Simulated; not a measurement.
# HfN/SiC/HfN: the effect of an inserted layer, part 5 of 7

Aim: how does a layer inserted at one face change the conductance of HfN/SiC/HfN? Both electrodes are HfN rock salt(111); the barrier is SiC zinc blende(111) (whole bilayers). In the first transport cell, after relaxation, the nearest pair of electrode and barrier is N–C at 3.29 Å, at a slant, too long for a bond, at the lower face and N–Si at 1.76 Å, along the normal, at the upper one. A gap without bonds adds to the barrier. Added layers are forced onto the same net, whatever their own spacing. All share a net of side 3.15 Å, which strains the lower electrode by -1.7 % and the barrier by +1.7 %, against typed lattice constants near PBE's. The first steps treat the bulk electrodes alone.

PBE DFT, plane waves, PAW files (the session's first sound run).

So far, transmission at the Fermi level (a spin, zone mean): step 4 (T(E) of the junction, inserted clean, atomic planes in the barrier 6) 0.0991; step 5 (conductance on a fine mesh, inserted clean, atomic planes in the barrier 6) 0.0810. Also channels of the lower lead: step 4 1.33; step 5 1.29.

## (7) The open system: T(E), inserted 2 monolayer of Cu at the left face, gap between the electrodes 12.28 Å

This step: PBE DFT, plane waves, PAW files; ballistic transmission by layer matching between semi-infinite leads.

System of this step: HfN/2 monolayer of Cu/SiC/HfN. The cell holds 38 atoms: 16 N, 14 Hf, 2 Cu, 3 C and 3 Si. Its edges and angles: a = 3.150 Å, b = 3.150 Å, c = 63.385 Å, α = 90.0°, β = 90.0°, γ = 120.0°. Regions: left electrode, 15 atoms (8 N and 7 Hf); barrier, 8 atoms (2 Cu, 3 C and 3 Si); right electrode, 15 atoms (8 N and 7 Hf). Vacuum lies along c.

A wide window again for the changed junction, to set beside the clean one.

input.yaml

```yaml
crystal:
  lattice:
    - [3.15, 0.0, 0.0]
    - [-1.575, 2.7279800219, 0.0]
    - [0.0, 0.0, 63.3846381957]
  atoms:
    - { symbol: "N", position: [0.66666667, 0.33333333, 0.1104368535] }
    - { symbol: Hf, position: [0.0, 0.0, 0.1315392012] }
    - { symbol: "N", position: [0.33333333, 0.66666667, 0.1526415489] }
    - { symbol: Hf, position: [0.66666667, 0.33333333, 0.1737438967] }
    - { symbol: "N", position: [0.0, 0.0, 0.1948462444] }
    - { symbol: Hf, position: [0.33333333, 0.66666667, 0.2159485921] }
    - { symbol: "N", position: [0.66666667, 0.33333333, 0.2370509399] }
    - { symbol: Hf, position: [0.0, 0.0, 0.2581532876] }
    - { symbol: "N", position: [0.33333333, 0.66666667, 0.2792556353] }
    - { symbol: Hf, position: [0.66666667, 0.33333333, 0.3003579831] }
    - { symbol: "N", position: [0.0, 0.0, 0.3214603308] }
    - { symbol: Hf, position: [0.33333333, 0.66666667, 0.3425626785] }
    - { symbol: "N", position: [0.66666667, 0.33333333, 0.3636650263] }
    - { symbol: Hf, position: [0.0, 0.0, 0.384767374] }
    - { symbol: "N", position: [0.33333333, 0.66666667, 0.4030540584] }
    - { symbol: Cu, position: [0.66666667, 0.33333333, 0.4221496802] }
    - { symbol: Cu, position: [0.0, 0.0, 0.4500029816] }
    - { symbol: C, position: [0.0, 0.0, 0.4810143782] }
    - { symbol: Si, position: [0.33333333, 0.66666667, 0.489036235] }
    - { symbol: C, position: [0.33333333, 0.66666667, 0.5197330545] }
    - { symbol: Si, position: [0.66666667, 0.33333333, 0.5291383404] }
    - { symbol: C, position: [0.66666667, 0.33333333, 0.5594671807] }
    - { symbol: Si, position: [0.0, 0.0, 0.568845986] }
    - { symbol: "N", position: [0.0, 0.0, 0.5968349357] }
    - { symbol: Hf, position: [0.33333333, 0.66666667, 0.615232626] }
    - { symbol: "N", position: [0.66666667, 0.33333333, 0.6363349737] }
    - { symbol: Hf, position: [0.0, 0.0, 0.6574373215] }
    - { symbol: "N", position: [0.33333333, 0.66666667, 0.6785396692] }
    - { symbol: Hf, position: [0.66666667, 0.33333333, 0.6996420169] }
    - { symbol: "N", position: [0.0, 0.0, 0.7207443647] }
    - { symbol: Hf, position: [0.33333333, 0.66666667, 0.7418467124] }
    - { symbol: "N", position: [0.66666667, 0.33333333, 0.7629490601] }
    - { symbol: Hf, position: [0.0, 0.0, 0.7840514079] }
    - { symbol: "N", position: [0.33333333, 0.66666667, 0.8051537556] }
    - { symbol: Hf, position: [0.66666667, 0.33333333, 0.8262561033] }
    - { symbol: "N", position: [0.0, 0.0, 0.8473584511] }
    - { symbol: Hf, position: [0.33333333, 0.66666667, 0.8684607988] }
    - { symbol: "N", position: [0.66666667, 0.33333333, 0.8895631465] }
kpoints:
  mp_grid: { grid: [12, 12, 1] }
scf:
  occupations: { method: fermi_dirac, width: 0.1 }
  max_iter: 150
hamiltonian:
  xc: pbe
output:
  transmission:
    kmesh: [12, 12]
    e_range: [-3, 3]
    de: 0.1
    leads: [[6, 8], [30, 32]]
  dos: { projected: true, e_range: [-6, 5], de: 0.05 }
  write_potential: true
  write_density: true
  volumetric_format: npy
  elf: true
```

Started as:

```sh
> dft run input.yaml --threads 4 --pin off --max-ram 10240MiB --backend cpu --events-out ev --progress --plain --runs-dir out
```

Numbers of over 12 decimals in the logs are rounded to 6 here.

What it wrote:

```text
[...]
Crystal: 38 atoms, lattice volume = 544.673 Å³
Basis set: ecut = 420 eV, 10531 PW (Γ)
Bands: 304, of which v1, the nominal top of the filled ones, is band 253 counted from 1 (252 counted from 0)
Symmetry: 6 space group operations
[...]
k-points: 19 of 144 (time reversal used)
[...]
SCF iter   1: F=—  HF=-242196.426305 eV  |F-HF|=—  |Δ(HF+E_count)|=         —  Δρ=1.68e-2  dr2=9.29e1  ethr=1.77e-3  ⟨swp⟩=7.0  Hψ=22399  notcnv=0  defer=375
[...]
SCF iter  13: F=-242195.920086 eV  HF=-242195.920086 eV  |F-HF|=1.23e-8  |Δ(HF+E_count)|=   9.98e-9  Δρ=1.56e-6  dr2=1.44e-8  ethr=1.98e-11  ⟨swp⟩=18.7  Hψ=26626  notcnv=0
SCF 1 converged in 13 iterations: F = -242195.920086 eV  dr2 = 1.44e-8
[...]
transmission: 117 of 1159 steps passed
transmission: 235 of 1159 steps passed
[...]
transmission: 1159 of 1159 steps passed
[...]
SCF converged after 13 iterations
Free energy (F): -242195.920086 eV
[...]
Internal energy: -242195.539788 eV  (E = F + TS)
E sigma→0 (E₀):  -242195.729937 eV
Entropy (-TS):   -0.380298 eV (-10.008 meV/atom)
Fermi energy:    14.267010 eV
[...]
--- Band table (eV; the first three rows and the last of 19) ---
  k-point 0: bands = [... 249 lower, 14.0400, 14.0400, 14.3348, 14.3567, 14.3567, 14.3639, 14.3639, 14.3811, ... 47 higher]
  k-point 1: bands = [... 249 lower, 14.0400, 14.0426, 14.2458, 14.2874, 14.3828, 14.4104, 14.5128, 14.5185, ... 47 higher]
  k-point 2: bands = [... 249 lower, 13.9016, 14.0373, 14.0398, 14.1045, 14.4896, 14.5760, 14.5832, 14.6065, ... 47 higher]
  k-point 18: bands = [... 249 lower, 15.1398, 15.1552, 15.1573, 15.1589, 15.1679, 15.4602, 15.4699, 15.5884, ... 47 higher]
--- Transmission ---
  basis      : 73 plane waves across, 61 finite elements along
  points     : 19, standing for a mesh of 12 x 12
[...]
channels       : 1.375000e0 a spin
[...]
slowest decay  : 0.3524 /Å at (0.3333, 0.3333)
[...]
channels       : 1.375000e0 a spin
[...]
slowest decay  : 0.3527 /Å at (0.3333, 0.3333)
  junction   : crystal 0 to crystal 1, 16.21 to 46.86 Å
    transmission   : 2.345287e-2 a spin
[...]
```

Wall time 6.5 min (4 threads of Arm Neoverse V1, shared host); peak memory 5.4 GiB; 25 min of CPU time.

Numbers from this step:

```yaml
free_energy: -242195.9201 eV
fermi_energy: 14.27 eV
transmission_at_the_fermi_level_a_spin_zone_mean: 0.02345
channels_of_the_lower_lead: 1.375
channels_of_the_upper_lead: 1.375
potential_step_in_the_lower_lead: 80.8 meV
potential_step_in_the_upper_lead: 14.7 meV
```

One spin. Table of transmission, zone mean by energy, zero at the Fermi level:

```
energy (eV)  transmission, zone mean
      -3.00                   0.0430
      -2.80                   0.0843
      -2.70                    0.124
      -2.60                   0.0363
      -2.40                   0.0438
      -2.20                   0.0392
      -2.00                    0.142
      -1.80                    0.163
      -1.60                   0.0279
      -1.30                   0.0109
      -1.10                   0.0596
      -1.00                    0.182
      -0.90                   0.0594
      -0.80                    0.121
      -0.70                   0.0394
      -0.50                   0.0250
      -0.30                   0.0125
      -0.10                   0.0166
       0.00                   0.0235
       0.10                   0.0231
       0.30                   0.0137
       0.50                  0.00891
       0.70                   0.0123
       0.90                  0.00704
       1.10                  0.00202
       1.30                  0.00290
       1.60                  0.00620
       1.80                   0.0176
       2.00                   0.0265
       2.20                   0.0957
       2.40                   0.0485
       2.60                    0.101
       2.80                   0.0631
       3.00                   0.0901
```

One spin. Table of open channels, zone mean by energy, zero at the Fermi level:

```
energy (eV)  lower lead  upper lead
      -3.00       0.118       0.118
      -2.80       0.188       0.188
      -2.60       0.271       0.271
      -2.40       0.312       0.312
      -2.20       0.396       0.396
      -2.00       0.396       0.396
      -1.80       0.521       0.521
      -1.60       0.646       0.646
      -1.30       0.729       0.729
      -1.10       0.729       0.729
      -0.90       0.812       0.812
      -0.70        1.03        1.03
      -0.50        1.11        1.11
      -0.30        1.15        1.15
      -0.10        1.29        1.29
       0.00        1.38        1.38
       0.10        1.38        1.38
       0.30         1.5         1.5
       0.50         1.5         1.5
       0.70         1.5         1.5
       0.90        1.67        1.67
       1.10        1.71        1.71
       1.30        1.62        1.62
       1.60        1.83        1.83
       1.80        1.67        1.67
       2.00        1.77        1.77
       2.20        1.98        1.98
       2.40        1.98        1.98
       2.60        2.52        2.52
       2.80        2.65        2.65
       3.00        2.71        2.71
```

Transmission over k1 and k2. At 0.0000 eV from the Fermi level; zeros and values more than six decades under the largest are shown at that floor.

log10 of the mean of each cell; the least values stand at a floor. Values, 12 rows by 12 columns:
```
-2.7 -2.4 -2.7 -3.0 -3.0 -2.7 -2.4 -2.7 -4.1 -4.2 -4.2 -4.1
-3.5 -2.7 -2.4 -2.3 -2.1 -2.3 -2.4 -2.7 -3.5 -4.2 -6.8 -4.2
-3.1 -3.0 -2.3 -1.5 -0.8 -0.8 -1.5 -2.3 -3.0 -3.1 -4.2 -4.2
-3.5 -3.0 -2.1 -0.8 -2.1 -0.9 -2.1 -0.8 -2.1 -3.0 -3.5 -4.1
-2.7 -2.7 -2.3 -0.8 -0.9 -1.6 -1.6 -0.9 -0.8 -2.3 -2.7 -2.7
-3.0 -2.4 -2.4 -1.5 -2.1 -1.6 -1.8 -1.6 -2.1 -1.5 -2.4 -2.4
-2.7 -2.7 -2.7 -2.3 -0.8 -0.9 -1.6 -1.6 -0.9 -0.8 -2.3 -2.7
-3.5 -4.1 -3.5 -3.0 -2.1 -0.8 -2.1 -0.9 -2.1 -0.8 -2.1 -3.0
-3.1 -4.2 -4.2 -3.1 -3.0 -2.3 -1.5 -0.8 -0.8 -1.5 -2.3 -3.0
-3.5 -4.2 -6.8 -4.2 -3.5 -2.7 -2.4 -2.3 -2.1 -2.3 -2.4 -2.7
-2.7 -4.1 -4.2 -4.2 -4.1 -2.7 -2.4 -2.7 -3.0 -3.0 -2.7 -2.4
-3.0 -2.7 -3.5 -3.1 -3.5 -2.7 -3.0 -2.7 -3.5 -3.1 -3.5 -2.7
```
Columns: k1 (b1) from -0.5 to 0.417; rows upwards: k2 (b2) from -0.5 to 0.417.

Open channels of the lower lead over k1 and k2. At 0.0000 eV from the Fermi level.

Values, 12 rows by 12 columns:
```
1.00 1.00 1.00 2.00 2.00 1.00 1.00 1.00 1.00 1.00 1.00 1.00
1.00 1.00 1.00 1.00 2.00 1.00 1.00 1.00 1.00 1.00 0.00 1.00
2.00 2.00 1.00 1.00 2.00 2.00 1.00 1.00 2.00 2.00 1.00 1.00
1.00 2.00 2.00 2.00 2.00 2.00 2.00 2.00 2.00 2.00 1.00 1.00
1.00 1.00 1.00 2.00 2.00 2.00 2.00 2.00 2.00 1.00 1.00 1.00
1.00 1.00 1.00 1.00 2.00 2.00 3.00 2.00 2.00 1.00 1.00 1.00
1.00 1.00 1.00 1.00 2.00 2.00 2.00 2.00 2.00 2.00 1.00 1.00
1.00 1.00 1.00 2.00 2.00 2.00 2.00 2.00 2.00 2.00 2.00 2.00
2.00 1.00 1.00 2.00 2.00 1.00 1.00 2.00 2.00 1.00 1.00 2.00
1.00 1.00 0.00 1.00 1.00 1.00 1.00 1.00 2.00 1.00 1.00 1.00
1.00 1.00 1.00 1.00 1.00 1.00 1.00 1.00 2.00 2.00 1.00 1.00
1.00 1.00 1.00 2.00 1.00 1.00 1.00 1.00 1.00 2.00 1.00 1.00
```
Columns: k1 (b1) from -0.5 to 0.417; rows upwards: k2 (b2) from -0.5 to 0.417.

Projected DOS an atom over height of the atomic layer and energy from the Fermi level. Layers: N Hf N Hf N Hf N Hf N Hf N Hf N Hf N Cu Cu C Si C Si C Si N Hf N Hf N Hf N Hf N Hf N Hf N Hf N; projections on atoms miss part of the total, and the computed bands can run out at the top of the range; a column is the mean of 3 neighbouring layers, the last of those left over.

Ten even steps from '0' (0.02 states/eV) to '9' (3.60 states/eV), each cell a mean:
```
1212100021211
1212100021211
1313100021311
1212100021211
0112100021210
0111100010100
0101000010100
0101000010100
0101000010100
0000000000000
3000010000004
1000020000002
1000030000002
1000091000001
1000071100002
0000061200000
0000051100000
0000020100000
1110220101010
2111210111130
1332300133230
1343200124330
```
Columns: height of the atomic layer (Å) from 8.34 to 55.7 (not evenly spaced); rows upwards: energy from the Fermi level (eV) from -6 to 5.

Electrostatic potential energy in the ca plane at fractional y = 0.000, with atoms of Hf and N and Cu and C and Si within 0.2 Å of it. With pseudopotentials it is smooth inside the atoms' cores, unlike the true potential.

Ten even steps from '0' (-38 eV) to '9' (18 eV), each cell a mean:
```
99998401699999852222689999840016830279999999
98888867888889874335899999974468987799999999
88777898876788987778899989999999999889999888
87656888765678999889999878999999998778999877
87667898866688998888999888999999998888999888
98778888887889886557899999987789998889999988
99888624788899863123789999951138963589999999
99998200599999841322689999820016710069999999
```
Columns run along c (16.0 Å, from fractional 0.29 to 0.54 of the cell; values clipped at the 3rd and 97th percentile), rows up along a (3.1 Å). Atoms in or near the plane, at fractional coordinates: N at (0.32, 0.00), Hf at (0.38, 0.00), Cu at (0.45, 0.00), C at (0.48, 0.00).

ELF in the ca plane at fractional y = 0.000, with atoms of Hf and N and Cu and C and Si within 0.2 Å of it. It is the smooth field of the valence electrons, not physical close to the nuclei.

Values, 5 rows by 16 columns, each cell a mean:
```
0.00 0.00 0.00 0.00 0.00 0.01 0.10 0.31 0.79 0.25 0.19 0.49 0.67 0.43 0.19 0.31
0.00 0.00 0.00 0.00 0.00 0.05 0.44 0.40 0.25 0.38 0.22 0.20 0.45 0.19 0.24 0.35
0.00 0.00 0.00 0.00 0.00 0.08 0.58 0.62 0.19 0.57 0.27 0.23 0.17 0.25 0.28 0.54
0.00 0.00 0.00 0.00 0.00 0.03 0.32 0.31 0.42 0.28 0.20 0.25 0.63 0.22 0.21 0.28
0.00 0.00 0.00 0.00 0.00 0.01 0.05 0.36 0.82 0.28 0.19 0.57 0.52 0.51 0.20 0.36
```
Columns run along c (16.0 Å, from fractional 0.00 to 0.25 of the cell), rows up along a (3.1 Å). Atoms in or near the plane, at fractional coordinates: Hf at (0.13, 0.00), N at (0.19, 0.00).

Valence density in the ca plane at fractional y = 0.000, with atoms of Hf and N and Cu and C and Si within 0.2 Å of it. It is the smooth field of the valence electrons, not physical close to the nuclei.

Ten steps, logarithmic in the rise over the least value, from '0' (0 e/Å³) to '9' (30 e/Å³), each cell a mean:
```
84233431000000000010012355421000147986200001
31122321000010000111111233211000124653110011
00011111001121100111100011112111111111111122
00001110011222101111100000123212211001121233
00001111011222100111100000122211111111111122
11112221000111000111111122211111112332111111
62123321000000000111112344311000136874100001
94234431000000000010012455421000158996200001
```
Columns run along c (16.0 Å, from fractional 0.46 to 0.71 of the cell), rows up along a (3.1 Å). Atoms in or near the plane, at fractional coordinates: C at (0.48, 0.00), Si at (0.57, 0.00), N at (0.60, 0.00), Hf at (0.66, 0.00).

At the Fermi level the transmission is 0.023, as a zone mean for one spin on this coarse mesh. In the worse lead the potential repeats within 81 meV, which the program flags as too much for a lead, so G carries that doubt.

## (8) Conductance, inserted 2 monolayer of Cu at the left face, gap between the electrodes 12.28 Å

The conductance of the changed junction, on the mesh and energies of the first conductance run.

input.yaml, as its differences from that of step 7:

```diff
@@ -53,10 +53,5 @@
   transmission:
-    kmesh: [12, 12]
-    e_range: [-3, 3]
-    de: 0.1
+    kmesh: [30, 30]
+    e_range: [-0.26, 0.27]
+    de: 0.0375
     leads: [[6, 8], [30, 32]]
-  dos: { projected: true, e_range: [-6, 5], de: 0.05 }
-  write_potential: true
-  write_density: true
-  volumetric_format: npy
-  elf: true
```

What it wrote:

```text
[...]
Crystal: 38 atoms, lattice volume = 544.673 Å³
Basis set: ecut = 420 eV, 10531 PW (Γ)
Bands: 304, of which v1, the nominal top of the filled ones, is band 253 counted from 1 (252 counted from 0)
Symmetry: 6 space group operations
[...]
k-points: 19 of 144 (time reversal used)
[...]
SCF iter   1: F=—  HF=-242196.426305 eV  |F-HF|=—  |Δ(HF+E_count)|=         —  Δρ=1.68e-2  dr2=9.29e1  ethr=1.77e-3  ⟨swp⟩=7.0  Hψ=22399  notcnv=0  defer=375
[...]
SCF iter  13: F=-242195.920086 eV  HF=-242195.920086 eV  |F-HF|=1.23e-8  |Δ(HF+E_count)|=   9.98e-9  Δρ=1.56e-6  dr2=1.44e-8  ethr=1.98e-11  ⟨swp⟩=18.7  Hψ=26626  notcnv=0
SCF 1 converged in 13 iterations: F = -242195.920086 eV  dr2 = 1.44e-8
[...]
transmission: 422 of 4186 steps passed
transmission: 840 of 4186 steps passed
[...]
transmission: 4186 of 4186 steps passed
SCF converged after 13 iterations
Free energy (F): -242195.920086 eV
[...]
Internal energy: -242195.539788 eV  (E = F + TS)
E sigma→0 (E₀):  -242195.729937 eV
Entropy (-TS):   -0.380298 eV (-10.008 meV/atom)
Fermi energy:    14.267010 eV
[...]
--- Band table (eV; the first three rows and the last of 19) ---
  k-point 0: bands = [... 249 lower, 14.0400, 14.0400, 14.3348, 14.3567, 14.3567, 14.3639, 14.3639, 14.3811, ... 47 higher]
  k-point 1: bands = [... 249 lower, 14.0400, 14.0426, 14.2458, 14.2874, 14.3828, 14.4104, 14.5128, 14.5185, ... 47 higher]
  k-point 2: bands = [... 249 lower, 13.9016, 14.0373, 14.0398, 14.1045, 14.4896, 14.5760, 14.5832, 14.6065, ... 47 higher]
  k-point 18: bands = [... 249 lower, 15.1398, 15.1552, 15.1573, 15.1589, 15.1679, 15.4602, 15.4699, 15.5884, ... 47 higher]
--- Transmission ---
  basis      : 73 plane waves across, 46 finite elements along
  points     : 91, standing for a mesh of 30 x 30
[...]
filled         : 7.4 meV under the level at which it is neutral
    channels       : 1.293333e0 a spin
[...]
slowest decay  : 0.1325 /Å at (0.3333, 0.3000)
[...]
filled         : 7.5 meV under the level at which it is neutral
    channels       : 1.293333e0 a spin
[...]
slowest decay  : 0.1329 /Å at (0.3333, 0.3000)
  junction   : crystal 0 to crystal 1, 16.21 to 46.86 Å
    transmission   : 2.055921e-2 a spin
[...]
resistance     : 5.1693e-2 Ω µm² beyond half of each lead's own
```

The job ended after 6.5 min (4 threads; peak memory 4.6 GiB).

This step gave:

```yaml
transmission_at_the_fermi_level_a_spin_zone_mean: 0.02056
channels_of_the_lower_lead: 1.293
channels_of_the_upper_lead: 1.293
ballistic_conductance_of_the_lower_lead: 1.17e15 S/m²
junction_conductance: 1.90e13 S/m²
error_estimates_by_source_in_the_log_s_order: 0.1, 0.1, 19.2, 97, 0.6 %
resistance_area_product_beyond_the_leads: 0.05169 Ω um²
```

One spin. The transmission, zone mean by energy, zero at the Fermi level:

```
energy (eV)  transmission, zone mean
     -0.260                   0.0179
     -0.223                   0.0215
     -0.185                   0.0173
     -0.147                   0.0206
     -0.110                   0.0205
     -0.072                   0.0192
     -0.035                   0.0214
      0.003                   0.0206
      0.040                   0.0201
      0.077                   0.0196
      0.115                   0.0186
      0.152                   0.0178
      0.190                   0.0164
      0.228                   0.0157
      0.265                   0.0131
```

One spin. Open channels, zone mean against energy, zero at the Fermi level:

```
energy (eV)  lower lead  upper lead
     -0.260        1.18        1.18
     -0.223        1.18        1.18
     -0.185        1.17        1.17
     -0.147         1.2        1.19
     -0.110        1.21        1.21
     -0.072        1.23        1.23
     -0.035        1.27        1.27
      0.003        1.29        1.29
      0.040        1.33        1.33
      0.077        1.34        1.33
      0.115        1.35        1.35
      0.152        1.41        1.41
      0.190        1.45        1.45
      0.228        1.45        1.45
      0.265        1.46        1.46
```

Transmission over k1 and k2. At 0.0025 eV from the Fermi level; zeros and values more than six decades under the largest are shown at that floor.

log10 of the mean of each cell. Values, 12 rows by 16 columns:
```
-2.6 -2.5 -2.6 -3.1 -3.0 -3.2 -2.8 -2.5 -2.5 -2.8 -3.3 -4.2 -4.0 -4.3 -3.5 -3.1
-2.9 -2.6 -2.5 -2.5 -2.4 -2.3 -2.4 -2.4 -2.5 -2.6 -3.1 -4.1 -4.4 -5.0 -4.4 -3.8
-3.4 -3.0 -2.5 -2.0 -1.4 -1.1 -1.3 -1.1 -1.7 -2.3 -2.9 -3.4 -3.6 -4.5 -4.4 -4.0
-3.5 -3.0 -2.3 -1.5 -0.8 -1.0 -1.2 -1.0 -0.9 -1.0 -1.8 -2.6 -3.3 -3.9 -4.0 -4.0
-2.8 -2.8 -2.4 -1.5 -1.1 -1.2 -1.4 -1.5 -1.5 -1.2 -1.2 -1.4 -2.5 -2.8 -2.8 -3.0
-2.7 -2.5 -2.5 -1.8 -0.9 -1.2 -1.5 -1.6 -1.7 -1.4 -1.3 -0.9 -1.7 -2.4 -2.5 -2.6
-2.8 -2.6 -2.6 -2.4 -1.4 -0.9 -1.3 -1.4 -1.6 -1.6 -1.3 -1.0 -1.0 -2.1 -2.6 -2.5
-3.1 -3.3 -3.0 -3.1 -2.4 -1.6 -1.2 -1.1 -1.5 -1.2 -1.4 -1.2 -1.1 -1.9 -2.7 -3.1
-3.7 -4.4 -4.4 -3.8 -3.1 -2.7 -1.9 -1.1 -0.9 -1.0 -1.1 -0.8 -1.2 -2.0 -2.7 -3.1
-3.8 -4.4 -4.8 -4.4 -3.9 -3.6 -2.8 -2.4 -2.0 -1.6 -1.6 -1.6 -2.0 -2.3 -2.7 -3.1
-2.9 -3.9 -4.3 -4.6 -4.3 -3.6 -2.8 -2.5 -2.5 -2.6 -2.7 -2.7 -2.8 -2.6 -2.5 -2.5
-2.9 -2.9 -3.3 -3.9 -3.6 -3.6 -2.9 -2.8 -2.6 -2.6 -3.1 -3.3 -3.3 -3.1 -2.6 -2.6
```
Columns: k1 (b1) from -0.5 to 0.467; rows upwards: k2 (b2) from -0.5 to 0.467.

G = 1.9e13 S/m² (1/G = 0.0525 Ω µm²), 0.24 times the clean junction. The largest error estimate is 97 %, from the leads' potential steps. In the worse lead the potential repeats within 81 meV, which the program flags as too much for a lead, so G carries that doubt.

[end of part 5 of 7]

[Logs are printed without paths, hosts, clocks, repeated set-up lines and the standing remarks that a program may print on its own settings, such as how far it seeks lower states.]

[Hosts, paths, dates, database ids (printed as entryN), source tags and the programs' standing remarks are cut or masked in the printed files.]
